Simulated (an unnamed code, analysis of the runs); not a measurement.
## Scatterers in a linear Pt chain

Wanted: T(E), conductance and thermopower of the chain with each of a few defects.

Main program and level: unnamed code; DFT PBEsol, plane waves, PAW; relaxation of a chain's period, in the first sound run; inputs show where later runs differ.

Most raw output is cut from this account.

### Step 1. The structure

The cell holds 1 atom: 1 Pt. Its edges and angles: a = 7.500 Å, b = 7.500 Å, c = 2.530 Å, α = 90.0°, β = 90.0°, γ = 90.0°. Vacuum lies along a and b. The structure's axis is c.

### Step 2. The relaxed wire

Band widths follow the bond lengths, so the chain is relaxed first. The atoms and the third cell vector are free; the box across stays fixed as vacuum. Moments are seeded so that a magnetic state can form if it lies lower. A Fermi-Dirac smearing is set since the result may be a metal. The pressure printed is a third of the stress's trace over the whole box, vacuum included; only the stress along the axis is relaxed.

Contents of input.yaml:

```yaml
crystal:
  lattice:
    - [7.5, 0.0, 0.0]
    - [0.0, 7.5, 0.0]
    - [0.0, 0.0, 2.5296]
  atoms:
    - { symbol: Pt, position: [0.5, 0.5, 0.0], spin: 0.6 }
magnetization:
  spin_polarized: true
kpoints:
  mp_grid: { grid: [1, 1, 32] }
scf:
  occupations: { method: fermi_dirac, width: 0.05 }
hamiltonian:
  xc: pbesol
relax:
  cell: { fix: [a, b, alpha, beta, gamma] }
  max_steps: 60
```

Launch:

```bash
$ dft run input.yaml --threads 4 --pin off --max-ram 8192MiB --backend cpu --events-out ev --progress --plain --runs-dir out
```

The job ended after 7 s (4 threads of Arm Neoverse V2, shared host; peak memory 0.41 GiB; 25 s of CPU time).

Relaxation path:

| step | energy less that of the first step (eV) | largest force component (eV/Å) | pressure (GPa) | volume (Å³) |
| --- | --- | --- | --- | --- |
| 1 | 0.0000 | 0.0000 | -2.33 | 142.29 |
| 2 | -0.2397 | 0.0000 | -1.34 | 135.35 |
| 3 | -0.2839 | 0.0000 | 0.78 | 128.28 |
| 4 | -0.3004 | 0.0000 | -0.23 | 131.10 |
| 5 | -0.3012 | 0.0000 | -0.07 | 130.59 |
| 6* | -0.3000 | 0.0000 | -0.07 | 130.59 |

Relaxation steps marked * repeat the geometry before them on a plane-wave basis chosen anew for their cell, so energy and pressure can jump there.

```
cell as run  before  after  change
      c (Å)   2.530  2.322  -8.2 %
```

Final coordinates:

```xyz
1
Lattice="7.5000 0.0000 0.0000 0.0000 7.5000 0.0000 0.0000 0.0000 2.3217" Properties=species:S:1:pos:R:3
Pt    3.7500    3.7500    0.0000
```

Numbers from this step:

```yaml
energy_at_zero_smearing: -12380.7223 eV
cell_length_along_the_wire: 2.322 Å
```

The cell's length comes to 2.322 Å with no moment.

### Step 3. The perfect wire

This step: DFT PBEsol, plane waves, PAW; channels and complex bands of a perfect chain (unnamed code).

At the relaxed period the Bloch states of the perfect chain are found at each energy: those that move forward count the open channels, and those that decay describe how a disturbance dies away inside the wire itself. An energy step of 0.035 eV is under the 0.039 eV that the program asks for its thermal average at 300 K.

input.yaml, the sections that differ from step 2:

```yaml
crystal:
  lattice:
    - [7.5, 0.0, 0.0]
    - [0.0, 7.5, 0.0]
    - [0.0, 0.0, 2.3216704952]
  atoms:
    - { symbol: Pt, position: [0.5, 0.5, 0.0] }
kpoints:
  mp_grid: { grid: [1, 1, 35] }
output:
  transmission:
    e_range: [-2, 2]
    de: 0.035
    kmesh: [1, 1]
    reduced_basis: true
    leads: [[0, 0]]
# scf, hamiltonian: as in step 2
# magnetization: removed
# relax: removed
```

The job ended after 6.4 s (4 threads; peak memory 0.41 GiB; 21 s of CPU time).

Numbers from this step:

```yaml
energy_at_zero_smearing: -12380.7276 eV
channels_at_the_energy_nearest_the_fermi_level_one_spin: 4
conductance_of_the_lead_as_this_run_defines_it: 4.000 G₀
band_gap: 0 eV
```

Table of open channels of the lead, one spin by energy, zero at the Fermi level:

```csv
energy (eV),"open channels of the lead, one spin"
-2.000,3
-1.895,3
-1.790,4
-1.685,4
-1.615,6
-1.510,6
-1.405,6
-1.300,6
-1.195,6
-1.090,6
-0.985,6
-0.915,6
-0.810,6
-0.705,6
-0.600,6
-0.495,6
-0.390,4
-0.285,4
-0.215,4
-0.110,4
-0.005,4
0.100,4
0.205,4
0.310,4
0.415,3
0.485,3
0.590,3
0.695,3
0.800,3
0.905,3
1.010,1
1.115,1
1.185,1
1.290,1
1.395,1
1.500,1
1.605,1
1.710,1
1.815,1
1.885,1
```

The slowest values at each energy, most degenerate partners merged, listed up to 1.5 1/Å. Im kz of the slowest decaying states against energy, zero at the Fermi level:

```csv
energy (eV),decay 1 (Å⁻¹),decay 2 (Å⁻¹),decay 3 (Å⁻¹),decay 4 (Å⁻¹)
-2.0000,0.205,0.452,0.456,1.43
-1.7550,0.223,0.230,1.40,1.42
-1.5100,1.38,1.40,-,-
-1.2650,1.36,1.37,-,-
-0.9850,1.33,1.35,1.50,-
-0.7400,1.31,1.32,1.48,-
-0.4950,1.28,1.30,1.45,-
-0.2500,0.324,0.324,1.26,1.27
-0.0050,0.460,0.460,1.23,1.25
0.2400,0.553,0.553,1.21,1.22
0.4850,0.126,0.623,0.623,1.18
0.7650,0.252,0.687,0.687,1.15
1.0100,0.0198,0.320,0.733,0.733
1.2550,0.114,0.372,0.772,0.772
1.5000,0.153,0.414,0.805,0.805
1.7450,0.176,0.450,0.834,0.834
```

By hand: the program gives 5.5098 × 10^14 S/m² over the cell's cross-section of 56.25 Å² = 5.625 × 10^-19 m², so one cell conducts 3.099 × 10^-4 S. Divided by G0 = 2e²/h = 7.748 × 10^-5 S this is 4.00 G0, a resistance of 3.23 kΩ.

At the computed energy nearest the Fermi level there are 4 channels a spin, and the thermal average gives 4.00 G₀.

### Step 4. Relaxing the junction, 13 atoms

This step: DFT PBEsol, plane waves, PAW; relaxation of a junction in a chain, ends held (unnamed code).

System of this step: linear Pt chain, two Pt replaced by Sb, 3 periods apart. The cell holds 13 atoms: 11 Pt and 2 Sb. Cell: a = 7.500 Å, b = 7.500 Å, c = 30.290 Å, α = 90.0°, β = 90.0°, γ = 90.0°. Regions: held atoms, 8 atoms (8 Pt); free atoms, 5 atoms (3 Pt and 2 Sb). Vacuum lies along a and b. The structure's axis is c.

5 atoms at the defect are free to relax, while 8 stay where the perfect chain has them, so that the ends still repeat as a lead.

Contents of input.yaml:

```yaml
crystal:
  lattice:
    - [7.5, 0.0, 0.0]
    - [0.0, 7.5, 0.0]
    - [0.0, 0.0, 30.2897164377]
  atoms:
    - { symbol: Pt, position: [0.5, 0.5, 0.0] }
    - { symbol: Pt, position: [0.5, 0.5, 0.076648803] }
    - { symbol: Pt, position: [0.5, 0.5, 0.153297605] }
    - { symbol: Pt, position: [0.5, 0.5, 0.229946408] }
    - { symbol: Pt, position: [0.5, 0.5, 0.30659521] }
    - { symbol: Sb, position: [0.5, 0.5, 0.384135405] }
    - { symbol: Pt, position: [0.5, 0.5, 0.461675599] }
    - { symbol: Pt, position: [0.5, 0.5, 0.538324401] }
    - { symbol: Sb, position: [0.5, 0.5, 0.615864595] }
    - { symbol: Pt, position: [0.5, 0.5, 0.69340479] }
    - { symbol: Pt, position: [0.5, 0.5, 0.770053592] }
    - { symbol: Pt, position: [0.5, 0.5, 0.846702395] }
    - { symbol: Pt, position: [0.5, 0.5, 0.923351197] }
kpoints:
  mp_grid: { grid: [1, 1, 2] }
scf:
  occupations: { method: fermi_dirac, width: 0.05 }
hamiltonian:
  xc: pbesol
relax:
  constraints: [{ sites: [0, 1, 2, 3, 9, 10, 11, 12] }]
  f_tol: 0.03
  max_steps: 40
```

Run time: 23 s. Hardware: 4 threads; peak memory 2.3 GiB; 90 s of CPU time.

Step by step:

```csv
step,energy less that of the first step (eV),largest force component (eV/Å)
1,0.0000,1.1986
2,-0.0345,0.1910
3,-0.0376,0.0516
4,-0.0376,0.0029
```

The atoms that moved most (Å):

```csv
atom,dx,dy,dz,length
Pt8,0.000,0.000,0.033,0.033
Pt7,0.000,0.000,-0.031,0.031
Sb9,0.000,0.000,0.014,0.014
Sb6,0.000,0.000,-0.013,0.013
```

This step gave:

| Item | Value |
| --- | --- |
| energy at zero smearing | -149002.9432 eV |

The largest force component on a free atom ends at 0.003 eV/Å, under the limit of 0.03. The first Sb ends nearest to Pt at 2.33 Å and Pt at 2.33 Å.

### Step 5. Transmission, 13 atoms

This step: DFT PBEsol, plane waves, PAW; transmission of a junction in a chain (unnamed code).

The cell is now read as a scatterer between two semi-infinite leads, named by two sites one period apart. The scattering states in its self-consistent potential are matched to the leads' states at each energy. One point across is taken, as for a wire in vacuum.

Contents of input.yaml:

```yaml
crystal:
  lattice:
    - [7.5, 0.0, 0.0]
    - [0.0, 7.5, 0.0]
    - [0.0, 0.0, 30.2897164377]
  atoms:
    - { symbol: Pt, position: [0.5, 0.5, 0.0] }
    - { symbol: Pt, position: [0.5, 0.5, 0.076648803] }
    - { symbol: Pt, position: [0.5, 0.5, 0.153297605] }
    - { symbol: Pt, position: [0.5, 0.5, 0.229946408] }
    - { symbol: Pt, position: [0.5, 0.5, 0.3066486461] }
    - { symbol: Sb, position: [0.5, 0.5, 0.3837185183] }
    - { symbol: Pt, position: [0.5, 0.5, 0.4606382812] }
    - { symbol: Pt, position: [0.5, 0.5, 0.5394071247] }
    - { symbol: Sb, position: [0.5, 0.5, 0.6163289069] }
    - { symbol: Pt, position: [0.5, 0.5, 0.69340479] }
    - { symbol: Pt, position: [0.5, 0.5, 0.770053592] }
    - { symbol: Pt, position: [0.5, 0.5, 0.846702395] }
    - { symbol: Pt, position: [0.5, 0.5, 0.923351197] }
kpoints:
  mp_grid: { grid: [1, 1, 4] }
scf:
  occupations: { method: fermi_dirac, width: 0.05 }
hamiltonian:
  xc: pbesol
output:
  transmission:
    e_range: [-2, 2]
    de: 0.035
    kmesh: [1, 1]
    reduced_basis: true
    leads: [[12, 0]]
  dos: { projected: true, e_range: [-4, 3] }
  write_potential: true
  write_density: true
  volumetric_format: npy
  elf: true
```

Wall time 56 s (4 threads); peak memory 2.8 GiB.

This step gave:

```yaml
energy_at_zero_smearing: -149003.0049 eV
transmission_at_the_energy_nearest_the_fermi_level_one_spin: 1.724
step_of_the_lead_s_hamiltonian: 27.8 meV
conductance_of_the_junction: 1.725 G₀
```

Transmission, one spin against energy, zero at the Fermi level:

| energy (eV) | transmission, one spin |
| --- | --- |
| -2.000 | 1.58 |
| -1.895 | 1.78 |
| -1.790 | 2.09 |
| -1.685 | 2.53 |
| -1.615 | 2.81 |
| -1.510 | 3.00 |
| -1.405 | 2.77 |
| -1.300 | 2.17 |
| -1.195 | 1.47 |
| -1.090 | 1.02 |
| -0.985 | 0.844 |
| -0.915 | 0.811 |
| -0.810 | 0.799 |
| -0.705 | 0.834 |
| -0.600 | 0.885 |
| -0.495 | 0.926 |
| -0.390 | 0.904 |
| -0.285 | 0.662 |
| -0.215 | 1.06 |
| -0.110 | 1.66 |
| -0.005 | 1.72 |
| 0.100 | 1.77 |
| 0.205 | 1.82 |
| 0.310 | 1.84 |
| 0.380 | 1.87 |
| 0.415 | 1.86 |
| 0.485 | 1.85 |
| 0.590 | 1.79 |
| 0.695 | 1.69 |
| 0.800 | 1.51 |
| 0.905 | 1.03 |
| 1.010 | 0.590 |
| 1.115 | 0.536 |
| 1.185 | 0.503 |
| 1.290 | 0.458 |
| 1.395 | 0.418 |
| 1.500 | 0.382 |
| 1.605 | 0.351 |
| 1.710 | 0.323 |
| 1.815 | 0.299 |
| 1.885 | 0.284 |

Table of open channels of the lead, one spin by energy, zero at the Fermi level:

energy (eV), open channels of the lead, one spin and a bar from the least value:
```
    -2.00       3.00 ############
    -1.90       4.00 ##################
    -1.79       4.00 ##################
    -1.69       6.00 ##############################
    -1.58       6.00 ##############################
    -1.48       6.00 ##############################
    -1.37       6.00 ##############################
    -1.23       6.00 ##############################
    -1.12       6.00 ##############################
    -1.02       6.00 ##############################
    -0.92       6.00 ##############################
    -0.81       6.00 ##############################
    -0.70       6.00 ##############################
    -0.60       6.00 ##############################
    -0.49       4.00 ##################
    -0.39       4.00 ##################
    -0.28       4.00 ##################
    -0.18       4.00 ##################
    -0.07       4.00 ##################
    -0.01       4.00 ##################
     0.07       4.00 ##################
     0.17       4.00 ##################
     0.28       4.00 ##################
     0.38       3.00 ############
     0.48       3.00 ############
     0.59       3.00 ############
     0.69       3.00 ############
     0.80       3.00 ############
     0.91       3.00 ############
     1.01       1.00 
     1.11       1.00 
     1.22       1.00 
     1.36       1.00 
     1.47       1.00 
     1.57       1.00 
     1.68       1.00 
     1.78       1.00 
     1.89       1.00 
     1.99       1.00
```

Projected DOS an atom over height of the atomic layer and energy from the Fermi level. Layers: Pt Pt Pt Pt Pt Sb Pt Pt Sb Pt Pt Pt Pt (hydrogen named only where alone); broadened by a Gaussian of 0.15 eV, since few k-points sample the long cell.

Ten even steps from '_' (0.12 states/eV) to '@' (6.54 states/eV), each cell a mean:
```
__________--....--________
__________::____::________
__________::____::________
......____..____..____....
--::::..__..____..__..::::
....::::____....____::::..
__..----....++++....----..
----==**--__@@@@__--**==--
**++==##**__++++__**##==++
++**====##__%%%%__##====**
++==++==%%__++++__%%==++==
**++**##**..----..**##**++
**####++--..::::..--++####
--++--::............::--++
__..____________________..
..__..__::________::__..__
..__..__..________..__..__
__..____..__::::__..____..
__::__..::..====..::..__::
__..__....__::::__....__..
::..__::::________::::__..
....----..________::----..
```
Columns: height of the atomic layer (Å) from 0 to 28.0; rows upwards: energy from the Fermi level (eV) from -3.98 to 1.47.

Electrostatic potential energy in the ca plane at fractional y = 0.500, with atoms of Pt and Sb within 0.2 Å of it. With pseudopotentials it is smooth inside the atoms' cores, unlike the true potential.

Values in eV, 11 rows by 16 columns, each cell a mean:
```
  4   4   4   3   3   3   3   3   3   3   3   3   3   3   3   3
  4   3   3   3   3   3   3   3   3   2   3   3   3   3   3   3
  3   3   3   3   3   3   3   3   2   1   2   3   3   3   3   2
 -2   0  -3   1  -3   0  -1  -2  -2  -7   0  -2   0  -1  -2  -1
-38 -19 -50 -13 -49 -21 -35 -38 -16 -28 -13 -48 -22 -31 -41 -15
-60 -35 -73 -25 -72 -38 -56 -59 -22 -29 -22 -71 -38 -51 -63 -22
-24 -11 -33  -7 -32 -12 -22 -23 -11 -24  -8 -31 -13 -19 -26 -10
  1   2   0   2   1   2   1   1   0  -3   1   1   2   1   1   0
  3   3   3   3   3   3   3   3   2   2   3   3   3   3   3   2
  4   4   3   3   3   3   3   3   3   3   3   3   3   3   3   3
  4   4   4   3   3   3   3   3   3   3   3   3   3   3   3   3
```
Columns run along c (16.0 Å, from fractional 0.08 to 0.61 of the cell; values clipped at the 3rd and 97th percentile), rows up along a (7.5 Å). Atoms in or near the plane, at fractional coordinates: Pt at (0.15, 0.50), Pt at (0.23, 0.50), Pt at (0.31, 0.50), Sb at (0.38, 0.50), Pt at (0.46, 0.50), Pt at (0.54, 0.50).

ELF in the ca plane at fractional y = 0.500, with atoms of Pt and Sb within 0.2 Å of it. It is the smooth field of the valence electrons, not physical close to the nuclei.

Ten even steps from '0' (0.00) to '9' (0.70), each cell a mean:
```
00000000000000000000000000000000000000000000
00000000000000000000000000000000000000000000
00000000000000000000000000000000000000000000
11000111000111000111111111111111110001111111
22111222111222211122222333332223321012332223
33223333322333322334434566665444432123444456
44334444333444433345446776676545543234554567
75444676444566544467546654457556753335765565
97445898544799744689855521145568974447986554
98546999645999854899965400025589996469998552
98546999645899744799855410035579985458997553
86444787444688544578646643356557864346875565
54444555433455443355546765567545643334654576
43333444333344333344445677776445432223454467
32222232222233221233333455543333321112333334
11111111111111111112211122211122210001222111
00000000000000000001100000000011100000111000
00000000000000000000000000000000000000000000
00000000000000000000000000000000000000000000
00000000000000000000000000000000000000000000
```
Columns run along c (16.0 Å, from fractional 0.08 to 0.61 of the cell), rows up along a (7.5 Å). Atoms in or near the plane, at fractional coordinates: Pt at (0.15, 0.50), Pt at (0.23, 0.50), Pt at (0.31, 0.50), Sb at (0.38, 0.50), Pt at (0.46, 0.50), Pt at (0.54, 0.50).

Valence density in the ca plane at fractional y = 0.500, with atoms of Pt and Sb within 0.2 Å of it. It is the smooth field of the valence electrons, not physical close to the nuclei.

Ten steps, logarithmic in the rise over the least value, from '0' (0 e/Å³) to '9' (18 e/Å³), each cell a mean:
```
00000000000000000000000000000000000000000000
00000000000000000000000000000000000000000000
00000000000000000000000000000000000000000000
00000000000000000000000000000000000000000000
00000000000000000000000000000000000000000000
00000000000000000000000000000000000000000000
21111222111122111122211111111112211111221111
54223454322455322345422234322235542224553222
76435787534677633578743367743357864346875334
87546898645788744688853489963478875357887436
87435887534788643688753479853468874357886435
65324666423566432466532345532346653235664323
32112333211233211233321122221123321112332112
11000111000111100011110011100011110001111000
00000000000000000000000000000000000000000000
00000000000000000000000000000000000000000000
00000000000000000000000000000000000000000000
00000000000000000000000000000000000000000000
00000000000000000000000000000000000000000000
00000000000000000000000000000000000000000000
```
Columns run along c (16.0 Å, from fractional 0.08 to 0.61 of the cell), rows up along a (7.5 Å). Atoms in or near the plane, at fractional coordinates: Pt at (0.15, 0.50), Pt at (0.23, 0.50), Pt at (0.31, 0.50), Sb at (0.38, 0.50), Pt at (0.46, 0.50), Pt at (0.54, 0.50).

By hand: the program gives 2.3757 × 10^14 S/m² over the cell's cross-section of 56.25 Å² = 5.625 × 10^-19 m², so one cell conducts 1.336 × 10^-4 S. Divided by G0 = 2e²/h = 7.748 × 10^-5 S this is 1.72 G0, a resistance of 7.48 kΩ.

The conductance is 1.72 G₀, with 4 channels a spin open in the lead. The lead's Hamiltonian steps by 27.8 meV, which the program calls too much for a lead.

### Step 6. Conductance and thermopower from T(E), 13 atoms

This step: Landauer integrals over the computed T(E), interpolated linearly between its energies (analysis of the runs above).

Conductance and thermopower are moments of T(E) over the thermal window; sliding the window along E stands for a gate that leaves T(E) rigid.

This step gave:

- conductance at 300 K, interpolated from T(E): 1.724 G₀
- thermopower at 300 K: -2.446 μV/K
- Lorenz number over L0: 0.9903

T(E) held rigid; rough near sharp steps of T(E). Conductance at 300 K against shift of the leads' level:

```csv
shift of the leads' level (eV),conductance at 300 K (G₀)
-1.65,2.66
-1.55,2.93
-1.45,2.87
-1.40,2.71
-1.30,2.16
-1.20,1.53
-1.10,1.08
-1.05,0.955
-0.95,0.831
-0.85,0.800
-0.75,0.819
-0.65,0.860
-0.60,0.884
-0.50,0.918
-0.40,0.892
-0.30,0.774
-0.20,1.19
-0.15,1.49
-0.05,1.69
0.05,1.75
0.15,1.79
0.20,1.81
0.30,1.84
0.40,1.86
0.50,1.84
0.60,1.78
0.65,1.73
0.75,1.60
0.85,1.30
0.95,0.747
1.05,0.572
1.10,0.544
1.20,0.497
1.30,0.454
1.40,0.417
1.45,0.399
1.55,0.367
1.65,0.339
```

T(E) held rigid; rough near sharp steps of T(E). Thermopower at 300 K against shift of the leads' level:

```
shift of the leads' level (eV)  thermopower at 300 K (μV/K)
                          -1.6                        -6.98
                          -1.4                         11.1
                          -1.2                         27.0
                          -1.0                         10.5
                          -0.8                        -1.65
                          -0.6                        -3.64
                          -0.4                         6.74
                          -0.2                        -39.4
                           0.0                        -2.45
                           0.2                        -1.35
                           0.4                       0.0984
                           0.6                         3.24
                           0.8                         14.4
                           1.0                         19.6
                           1.2                         6.59
                           1.4                         6.27
                           1.6                         5.88
```

The two levels move by half the bias each and T(E) is held rigid. The current from the zero-bias T(E) by bias:

```csv
bias (V),current from the zero-bias T(E) (μA)
0.000,0
0.100,13.4
0.200,26.6
0.300,39.6
0.400,51.9
0.500,62.9
0.600,73.1
0.700,83.3
0.800,93.9
0.900,105
1.000,115
1.100,126
1.200,136
1.300,147
1.400,156
1.500,166
1.600,175
1.700,184
1.800,191
1.900,198
2.000,204
```

By hand, Mott's formula: S = −(π²k²T/3e) d ln T/dE, and π²k²T/3e = 7.33 μV/K × eV at 300 K. The computed T is 1.69 at -0.075 eV and 1.76 at +0.065 eV, so d ln T/dE ≈ 0.291 per eV and S ≈ -2.14 μV/K, against -2.45 from the integrals.

The thermopower is -2.45 μV/K. The Lorenz ratio is 0.99, where the Wiedemann-Franz law gives 1. Moving the level by up to 0.1 eV either way gives -8.8 to -1.8 μV/K.

[end of part 1 of 3]

[Logs are printed without paths, hosts, clocks, repeated set-up lines and the standing remarks that a program may print on its own settings, such as how far it seeks lower states.]

[Hosts, paths, dates, database ids (printed as entryN), source tags and the programs' standing remarks are cut or masked in the printed files.]
